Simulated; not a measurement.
Entries from a set of simulations; values are calculated unless marked as measured.

```cif
data_cu
_symmetry_space_group_name_H-M 'P 1'
_symmetry_Int_Tables_number 1
_cell_length_a 2.5527
_cell_length_b 8.4662
_cell_length_c 22.5052
_cell_angle_alpha 90.000
_cell_angle_beta 90.000
_cell_angle_gamma 98.671
_cell_volume 480.81
loop_
_atom_site_label
_atom_site_type_symbol
_atom_site_fract_x
_atom_site_fract_y
_atom_site_fract_z
_atom_site_occupancy
Cu1 Cu 0.11628 0.23256 0.37769 1
Cu2 Cu 0.48837 0.97674 0.40215 1
Cu3 Cu 0.86047 0.72093 0.42661 1
Cu4 Cu 0.23401 0.46726 0.44685 1
Cu5 Cu 0.60739 0.21389 0.47364 1
Cu6 Cu 0.97612 0.95175 0.49922 1
Cu7 Cu 0.34497 0.68973 0.52303 1
Cu8 Cu 0.71803 0.43579 0.55021 1
Cu9 Cu 0.09119 0.18128 0.57134 1
Cu10 Cu 0.46520 0.92933 0.59690 1
Cu11 Cu 0.83915 0.67728 0.61728 1
_calc_subject 'Simulated STM of Cu(533)'
_calc_method 'plane-wave DFT, PBE, built-in PAW; Tersoff-Hamann images (and 3 further levels or steps)'
_calc_program 'unnamed code'
_calc_settings_of_one_run 'cutoff 420 eV, 24×8×1 k-mesh, Fermi-Dirac occupations, smearing width 0.05 eV, surface Cu(533), biases (-0.1, -0.5, -1, 0.1, 0.5, 1) V, heights (2.5, 4) Å, PAW set soft 2'
_calc_cost '6 runs, 36 min in all on 4 threads of Arm Neoverse V1, shared host (the runs of this entry)'
_calc_notes 'The program’s warnings: xc potential rough in thin density. Windows of 0.1 eV or less hold few states of the mesh, so their images are sensitive to sampling. The in-plane cell was held at the value typed in, not relaxed.'
_calc_work_function '4.60 eV'
_calc_filled_states_sample_bias_minus_0p1_v_setpoint_the_mean_density_at_2p5_a 'corrugation 1.2 Å, highest over Cu'
_calc_filled_states_sample_bias_minus_0p1_v_setpoint_the_mean_density_at_4_a 'corrugation 1.0 Å, highest over Cu'
_calc_filled_states_sample_bias_minus_0p5_v_setpoint_the_mean_density_at_2p5_a 'corrugation 1.2 Å, highest over Cu'
_calc_filled_states_sample_bias_minus_0p5_v_setpoint_the_mean_density_at_4_a 'corrugation 1.00 Å, highest over Cu'
_calc_filled_states_sample_bias_minus_1_v_setpoint_the_mean_density_at_2p5_a 'corrugation 1.1 Å, highest over Cu'
_calc_filled_states_sample_bias_minus_1_v_setpoint_the_mean_density_at_4_a 'corrugation 0.85 Å, highest over Cu'
_calc_empty_states_sample_bias_plus_0p1_v_setpoint_the_mean_density_at_2p5_a 'corrugation 1.1 Å, highest over Cu'
_calc_empty_states_sample_bias_plus_0p1_v_setpoint_the_mean_density_at_4_a 'corrugation 1.00 Å, highest over Cu'
_calc_empty_states_sample_bias_plus_0p5_v_setpoint_the_mean_density_at_2p5_a 'corrugation 1.3 Å, highest over Cu'
_calc_empty_states_sample_bias_plus_0p5_v_setpoint_the_mean_density_at_4_a 'corrugation 1.1 Å, highest over Cu'
_calc_empty_states_sample_bias_plus_1_v_setpoint_the_mean_density_at_2p5_a 'corrugation 1.3 Å, highest over Cu'
_calc_empty_states_sample_bias_plus_1_v_setpoint_the_mean_density_at_4_a 'corrugation 0.99 Å, highest over Cu'
```

[Logs are printed without paths, hosts, clocks, repeated set-up lines and the standing remarks that a program may print on its own settings, such as how far it seeks lower states.]

[Hosts, paths, dates, database ids (printed as entryN), source tags and the programs' standing remarks are cut or masked in the printed files.]
